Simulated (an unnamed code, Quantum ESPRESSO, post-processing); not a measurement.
# Screening and band shifts of 1T-BiSCl, 1 layer, part 2 of 2

Wanted: polarisability and gap of 1T-BiSCl, 1 layer against a perpendicular field.

Quantum ESPRESSO 7.5; plane-wave DFT, vdW-DF-cx, GBRV ultrasoft pseudopotentials made under PBE; geometry and cross-check by the unnamed code with PAW datasets.

So far. Step 13 (Band structure: field 0.3 V/Å): Along this path the valence top lies between K and Γ and the conduction bottom at Γ. Step 14 (Valence density): The density integrates to 28.000 electrons, as the 28 of the input ask.

### 16. Charge moved by a field of 0.2 V/Å (continued)

Table of running integral, electrons below z by z:

```tsv
z (Å)	running integral, electrons below z (e/Å²)
3.5	7.2e-8
4.0	2.6e-7
4.5	9.2e-7
5.0	3.3e-6
5.5	1.1e-5
6.0	3.5e-5
6.5	1.0e-4
7.0	2.7e-4
7.5	5.8e-4
8.0	8.3e-4
8.5	9.4e-4
9.0	9.8e-4
9.5	9.8e-4
10.0	0.00103
10.5	0.00109
11.0	0.00105
11.5	9.4e-4
12.0	7.3e-4
12.5	4.1e-4
13.0	1.7e-4
13.5	6.7e-5
14.0	2.4e-5
14.5	7.9e-6
15.0	2.4e-6
15.5	7.3e-7
16.0	2.1e-7
16.5	6.2e-8
```

### 17. Polarisability from the dipole between 0 and 0.1 V/A

Numbers from this step:

```
change of slope in the vacuum : 0.10000 eV/Å
polarisability a cell         : 5.304 Å³
sheet polarisability 4πα/A    : 4.635 Å
```

Table of change of the potential energy, second field less first by z:

```tsv
z (Å)	change of the potential energy, second field less first (eV)
0	-0.389
1	-0.668
2	-0.568
3	-0.468
4	-0.368
5	-0.269
6	-0.170
7	-0.0790
8	-0.0272
9	-0.0101
10	8.1e-4
11	0.00409
12	0.0191
13	0.0772
14	0.169
15	0.268
16	0.368
17	0.468
18	0.568
19	0.668
```

### 18. Dipole against field

Table of dipole along the normal, dipole moment by applied field:

```tsv
applied field (V/Å)	dipole along the normal, dipole moment (e·Å)
0.000	0.0230
0.100	0.0598
0.200	0.0966
0.300	0.133
```

### 19. The same in the unnamed code: field 0.1 V/Å

As a check, the same structure is run in the unnamed code.

Level of this step: plane-wave DFT, PBE, unnamed-code PAW (unnamed code).

input.yaml reads:

```yaml
crystal:
  lattice:
    - [4.0747229359, 0.0, 0.0]
    - [-2.037361468, 3.5288135759, 0.0]
    - [0.0, 0.0, 19.8092341179]
  atoms:
    - { symbol: Cl, position: [0.6666666667, 0.3333333333, 0.4176358795] }
    - { symbol: Bi, position: [0.0, 0.0, 0.5063337728] }
    - { symbol: S, position: [0.3333333333, 0.6666666667, 0.5779469396] }
kpoints:
  mp_grid: { grid: [12, 12, 1] }
hamiltonian:
  xc: pbe
scf:
  occupations: { method: fermi_dirac, width: 0.054 }
  convergence: { dr2_threshold: 1.0e-09 }
efield:
  axis: 3
  dipole_correction: true
  ramp_position: 0.97
  ramp_width: 0.04
  amplitude: 0.1
output:
  write_potential: true
  write_density: true
  volumetric_format: npy
```

Command:

```console
> dft run input.yaml --threads 4 --pin off --max-ram 8192MiB --backend cpu --events-out ev --progress --plain --runs-dir out
```

It took 3 s on 4 threads of Arm Neoverse V2, shared host; peak memory 0.52 GiB.

Numbers from this step:

* free energy: -14380.0591 eV
* Fermi energy: -2.375 eV
* gap by band count: 1.795 eV
* dipole along the normal: 0.05885 e·Å

At 0.1 V/Å the unnamed code's dipole is 0.0589 e Å against 0.0598 from pw.x, under another functional.

### 20. Cross-check with the unnamed code: field -0.1 V/Å

input.yaml, as its differences from the input of step 19:

```diff
@@ -21,3 +21,3 @@
   ramp_width: 0.04
-  amplitude: 0.1
+  amplitude: -0.1
 output:
```

It took 3 s on 4 threads; peak memory 0.52 GiB.

This step gave:

```
free energy             : -14380.0546 eV
Fermi energy            : -2.425 eV
gap by band count       : 1.819 eV
dipole along the normal : -0.01447 e·Å
```

### 21. Dipole against field, the unnamed code

Dipole along the normal, dipole moment against applied field:

```tsv
applied field (V/Å)	dipole along the normal, dipole moment (e·Å)
-0.1000	-0.0145
0.0000	0.0222
0.1000	0.0589
```

### 22. SCF with pw.x, with mixing_beta = 0.1 and electron_maxstep = 80

A sensitivity test on the input.

Level of this step: plane-wave DFT, vdW-DF-cx, GBRV ultrasoft pseudopotentials made under PBE (Quantum ESPRESSO 7.5). input_dft overrides the functional of the files.

f1.w0.in reads:

```
&control
  prefix = 'f1.w0'
  outdir = './out'
  pseudo_dir = './pseudo'
  calculation = 'scf'
  tprnfor = .true.
  tefield = .true.
  dipfield = .true.
/
&system
  ibrav = 0
  nat = 3
  ntyp = 3
  ecutwfc = 40
  ecutrho = 200
  input_dft = 'vdw-df-cx'
  occupations = 'smearing'
  smearing = 'fd'
  degauss = 0.004
  edir = 3
  emaxpos = 0.97
  eopreg = 0.04
  eamp = 0.00194469
/
&electrons
  conv_thr = 1e-09
  mixing_beta = 0.1
  electron_maxstep = 80
  mixing_mode = 'plain'
/
ATOMIC_SPECIES
  Cl  35.4500  cl_pbe_v1.4.uspp.F.UPF
  Bi  208.9804  bi_pbe_v1.uspp.F.UPF
  S   32.0600  s_pbe_v1.4.uspp.F.UPF
CELL_PARAMETERS angstrom
  4.07472293590053 0.00000000000000 0.00000000000000
  -2.03736146795027 3.52881357587297 -0.00000000000000
  0.00000000000000 -0.00000000000000 19.80923411790000
ATOMIC_POSITIONS crystal
  Cl  0.666666666667 0.333333333333 0.417635879536
  Bi  0.000000000000 0.000000000000 0.506333772830
  S   0.333333333333 0.666666666667 0.577946939634
K_POINTS automatic
  12 12 1 0 0 0
```

Command:

```console
> OMP_NUM_THREADS=1 mpirun -n 4 pw.x -nk 4 -in f1.w0.in > f1.w0.out
```

Beside the run it was changed from:

```tsv
quantity	this run	unchanged run	difference
dipole along the normal (e·Å)	0.05981	0.05979	2.1e-5
free energy (eV)	-3296.788	-3296.788	-2.7e-7
SCF iterations	19	8
```

The free energy moves by -9.1e-05 meV an atom.

This run starts from superposed atoms, the unchanged one from a saved density, so their iteration counts don't compare.

The physical values in this table stay within 0.05 %.

### 23. A check by hand

α = Δp/E = (0.05979 − (0.02296)) e Å / 0.1 V/Å = 0.3683 e Å²/V; times e/(4πε₀) = 14.40 V Å this is 5.303 Å³. With A = 14.379 Å², 4πα/A = 4.635 Å.

### 24. Summary of results

* polarisability along the normal, a cell: 5.30 Å³
* sheet polarisability 4πα/A: 4.63 Å
* dipole without a field: 0.023 e·Å
* Kohn-Sham ionisation potential, upper face: 6.83 eV
* gap along the path at 0 V/Å: 1.76 eV
* gap along the path at 0.2 V/Å: 1.74 eV
* gap along the path at 0.3 V/Å: 1.73 eV

In words: The sheet answers a field with a polarisability of 5.30 Å³ a cell, or 4πα/A = 4.63 Å (vdW-DF-cx, GBRV ultrasoft (made under PBE)). In pw.x the dipole follows the field linearly over the range tried. A perfect conductor 4.63 Å thick would screen alike; the outer atoms lie 3.18 Å apart. At 0.1 V/Å the sheet takes 0.463 eV off the potential drop. At 0.2 V/Å the gap along the path goes from 1.76 to 1.74 eV. Quantum ESPRESSO and the unnamed code give 5.304 and 5.279 Å³ for the polarisability (pw.x from 0 and 0.1 V/Å, the unnamed code from ±0.1 V/Å, under PBE), which agree. The ions stay at their zero-field places, so this is the electrons' response alone. Semilocal gaps are too small, and in strong fields empty levels can belong to the vacuum. Spin-orbit coupling is left out; depending on the atoms that carry the levels of interest, it can split and shift them by tenths of an eV to an eV or more.

[Logs are printed without paths, hosts, clocks, repeated set-up lines and the standing remarks that a program may print on its own settings, such as how far it seeks lower states.]

[Hosts, paths, dates, database ids (printed as entryN), source tags and the programs' standing remarks are cut or masked in the printed files.]

[Maps of the electrostatic potential energy from the unnamed code leave out the sawtooth potential of an applied field or a dipole correction, so their vacuum need not be flat; planar profiles and work functions include it.]
